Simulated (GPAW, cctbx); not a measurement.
## How far are the atoms of RbCdF3 from free atoms?

Question: by how much does bonding change the X-ray structure factors of RbCdF3, and what does a routine refinement make of it?

The structure was built from the perovskite structure type, with a starting volume within about 10 % of a database entry's, and then relaxed; it need not be the stable form. All numbers below are calculated.

## 1. Find the equilibrium geometry

The density hangs on the geometry, so cell and atoms are relaxed first, with the symmetry held. The cutoff is set higher than for the density because stress converges slowly with plane waves.

Settings: GPAW 26.7.0, PBE, 900 eV, 3×3×3 k-points, Fermi–Dirac width 0.05 eV, BFGS to 0.03 eV/Å.

```text
cell
1.0
     4.629118967    0.000000000    0.000000000
     0.000000000    4.629118967    0.000000000
     0.000000000    0.000000000    4.629118967
Rb Cd F
1 1 3
Direct
0.000000000 0.000000000 0.000000000
0.500000000 0.500000000 0.500000000
0.000000000 0.500000000 0.500000000
0.500000000 0.000000000 0.500000000
0.500000000 0.500000000 0.000000000
```

```console
$ OMP_NUM_THREADS=1 mpirun -n 4 gpaw python run.py > gpaw.log
```

```text
BFGS:    0      -19.405876        0.604305
BFGS:    1      -19.420985        0.579222
BFGS:    2      -19.524025        0.084947
BFGS:    3      -19.517464        0.013634
cell  4.4615 4.4615 4.4615  90.00 90.00 90.00
volume 88.806 A^3, largest force 0.000 eV/A, largest stress 0.12 GPa
```

After 3 steps the volume has changed by -10.5 % and the energy by -0.112 eV; the largest stress left is 0.12 GPa. It took 25 s on 4 cores of AMD EPYC 7B13 (Zen 3) (shared host), peak memory 1 GiB.

Relaxed structure: Pm-3m (no. 221), a = 4.4615 Å, b = 4.4615 Å, c = 4.4615 Å, α = 90.00°, β = 90.00°, γ = 90.00°.

| atom | mult. | x | y | z |
| --- | --- | --- | --- | --- |
| Cd1 | 1 | 1/2 | 1/2 | 1/2 |
| Rb1 | 1 | 0 | 0 | 0 |
| F1 | 3 | 0 | 1/2 | 1/2 |

## 2. Density and charge transfer

X-rays see the whole electron density, so the PAW density is rebuilt with its core regions. Subtracting spherical free atoms from the same code cancels the cores and leaves the deformation density Δρ, the part due to bonding.

Settings: PBE, 550 eV, 4×4×4 k-points, Fermi–Dirac width 0.05 eV; primitive cell of 5 atoms.

```console
$ OMP_NUM_THREADS=1 mpirun -n 4 gpaw python run.py > gpaw.log
```

```text
|iter:   1|       0s |  -21.287067 | -0.80 |       |
|iter:   2|       0s |  -20.757539 | -1.93 | -1.11 |
|iter:   3|       1s |  -19.259771 | -0.52 | -1.16 |
...
|iter:   7|       2s |  -19.236644c| -5.82 | -3.23 |
|iter:   8|       3s |  -19.236646c| -7.16 | -4.04c|
|iter:   9|       3s |  -19.236646c| -7.68c| -4.83c|
```

```text
grid (50, 50, 50)  electrons 112.000  moved by bonding 1.185 e
deformation density beyond 0.5 A of the nuclei: max 0.195, min -0.096 e/A^3
atom        x       y       z   Voronoi charge  moment
Cd1    0.5000  0.5000  0.5000      0.480       0.00
Rb2    0.0000  0.0000  0.0000      0.181       0.00
F 3    0.0000  0.5000  0.5000     -0.220       0.00
F 4    0.5000  0.0000  0.5000     -0.220       0.00
F 5    0.5000  0.5000  0.0000     -0.220       0.00
mean inner potential of superposed free atoms 13.907 V
total magnetic moment 0.000 muB
```

Deformation density in a plane through the shortest contact of the Cd atom at the origin, in 0.01 e/Å³ (clipped at ±99); x from -1.6 to 3.8 Å, y from 2.4 down to -2.4 Å:

```text
 -1   0   4  13   .   .  13   4   0  -1  -1  -1  -1   0   3  13
 -1   0   4  13   .   .  13   4   0  -1  -1  -1  -1   0   3  12
 -1  -1   2   5  12  12   5   1  -1  -1  -1  -1  -1  -1   0   4
 -1  -2  -3  -2   0   0  -2  -3  -2   0   1   1   0  -2  -3  -2
  3  -2  -6  -9  -6  -7  -9  -5  -2   3   6   6   4  -1  -5  -8
  8   0  -8   2   .  12  -1  -7   1   9   9   .  11   2  -6  -4
 12   2  -7  21   .   .  15  -7   3   9   .   .   3   4  -7   8
  8   0  -8   2   .  12  -1  -7   1   9   9   .  11   2  -6  -4
  3  -2  -6  -9  -6  -7  -9  -5  -2   3   6   6   4  -1  -5  -8
 -1  -2  -3  -2   0   0  -2  -3  -2   0   1   1   0  -2  -3  -2
 -1  -1   2   5  12  12   5   1  -1  -1  -1  -1  -1  -1   0   4
 -1   0   4  13   .   .  13   4   0  -1  -1  -1  -1   0   3  12
 -1   0   4  13   .   .  13   4   0  -1  -1  -1  -1   0   3  13
```

Atoms in or within 0.15 Å of the plane: Cd (0.0, 0.0), F (2.2, 0.0), F (0.0, 2.2), F (0.0, -2.2) Å. Dots mark points within about 0.45 Å of a nucleus; large values next to them are atomic features.

F gains most (-0.22 e) and Cd loses most (+0.48 e); F is the most electronegative element, but the order of the others doesn't follow electronegativity. Such charges fall far short of formal ones, since overlapping free atoms already put density on their neighbours. Along the shortest contact from the Cd atom at the map's origin, Cd–F at 2.23 Å, Δρ is -0.03 e/Å³ at the midpoint; the highest value on the line, +0.21, lies at the edge of the range, 0.5 Å from Cd, and is an atomic rather than a bond feature: density leaves the middle of this contact. At the midpoints of other shortest contacts it is -0.01 (Rb–F, 3.15 Å) and -0.03 (F–F, 3.15 Å) e/Å³. Point values carry grid noise of about 0.01 e/Å³. The run needed 9 iterations, 9.7 s.

## 3. From the density to structure factors

The Fourier components of Δρ, added to those of the free atoms, give the static X-ray structure factors; the Mott–Bethe relation turns them into the Fourier components V of the potential that fast electrons feel.

```text
static structure factors of the conventional cell: F in electrons, V (Mott-Bethe) in volts
   h  k  l      d  |F| table  |F| free   |F| DFT   change   |V| free  |V| DFT  change %
   0  1  0  4.4615    18.889    18.868    18.897    0.030     1.163    1.133     -2.6
   0  1  1  3.1548    65.289    65.329    64.951   -0.378     5.481    5.676      3.5
   1  1  1  2.5758    10.789    10.696    11.404    0.708     1.816    1.574    -13.4
   0  2  0  2.2307    84.644    84.468    85.112    0.644     7.071    6.906     -2.3
   0  2  1  1.9952    14.690    14.584    14.836    0.252     1.113    1.061     -4.7
   1  2  1  1.8214    55.317    55.301    55.366    0.065     3.544    3.533     -0.3
   0  2  2  1.5774    71.324    71.223    71.423    0.199     5.237    5.211     -0.5
   1  2  2  1.4872    12.051    12.004    12.129    0.125     0.913    0.898     -1.6
   0  3  0  1.4872    12.051    12.004    12.131    0.127     0.913    0.898     -1.6
   0  3  1  1.4109    49.517    49.500    49.576    0.076     2.723    2.715     -0.3
   1  3  1  1.3452     5.287     5.276     5.185   -0.091     1.002    1.010      0.8
   2  2  2  1.2879    62.918    62.895    62.929    0.034     4.204    4.201     -0.1
   0  3  2  1.2374    10.197    10.216    10.253    0.037     0.773    0.770     -0.4
   1  3  2  1.1924    45.518    45.509    45.549    0.039     2.237    2.235     -0.1
```

The largest X-ray change is +0.71 e on 111, 6.6 % of |F|. For electrons V goes as (Z − F)/g², so a change of F counts against Z − F, which is small at low angle and wherever the atoms' terms cancel: |V| of 111 moves by -13.4 % (1.82 to 1.57 V) against +6.6 % in |F|. The tabulated Hartree–Fock atoms differ from the free DFT atoms by up to 0.18 e, so the choice of reference atom matters too.

## 4. Refining ordinary atoms against data with bonding

Routine crystallography fits spherical atoms. To see the bias, intensities are simulated from tabulated atoms plus the DFT change ΔF, so that bonding alone can misfit (2944 reflections of the full sphere, merged to the counts below, to 0.5 Å, 1.5 % proportional noise plus counting noise, assumed isotropic U as listed, Δρ smeared by the mean U) and refined with cctbx over different ranges.

```csv
range,data,R1,GooF,U Cd1 (true 0.0061),U Rb1 (true 0.0067),U F1 (true 0.0104),largest shift (Å),"Δρ max, min (e/Å³)"
all data,104,0.0035,1.56,0.0061,0.0067,0.0104,0.0000,"0.21, -0.14"
"low resolution, d > 0.84",30,0.0048,2.49,0.0062,0.0068,0.0106,0.0000,"0.17, -0.13"
"high order, d < 0.75",65,0.0023,0.94,0.0061,0.0067,0.0103,0.0000,"0.09, -0.15"
"occupancies free, d > 0.7",45,0.0040,1.93,0.0062,0.0067,0.0115,0.0000,"0.15, -0.09"
```

With all data GooF is 1.56, so the misfit of spherical atoms stands above the noise; the top residual peak lies 0.00 Å from F and 2.23 Å from Cd, on the atom. No U is off by more than 3 s.u. at low resolution. Symmetry fixes every coordinate, so the shifts are zero by construction. With Cd1 held at 1 and the scale free, the other occupancies refine to Rb1 0.997(0.002) and F1 1.020(0.006), on sites that are all full: they absorb part of the misfit, and only ratios to the fixed site mean anything.

## 5. Answer

Bonding moves 1.19 e in the primitive cell of RbCdF3 and changes the structure factors of the conventional cell in the table above by at most 0.71 e (111, 6.6 %). The shortest bond, Cd–F, has Δρ = -0.03 e/Å³ at its midpoint, a depletion. With all data GooF is 1.56, so the misfit of spherical atoms stands above the noise. Limits: static density, frozen cores, no spin–orbit coupling.

[Outputs are excerpts: Python notices, other lines and further rows are left out; steps that failed or that the build refused (PBEsol, TPSS) are not shown.]

[Logs are printed without paths, hosts, clocks, repeated set-up lines and the standing remarks that a program may print on its own settings, such as how far it seeks lower states.]
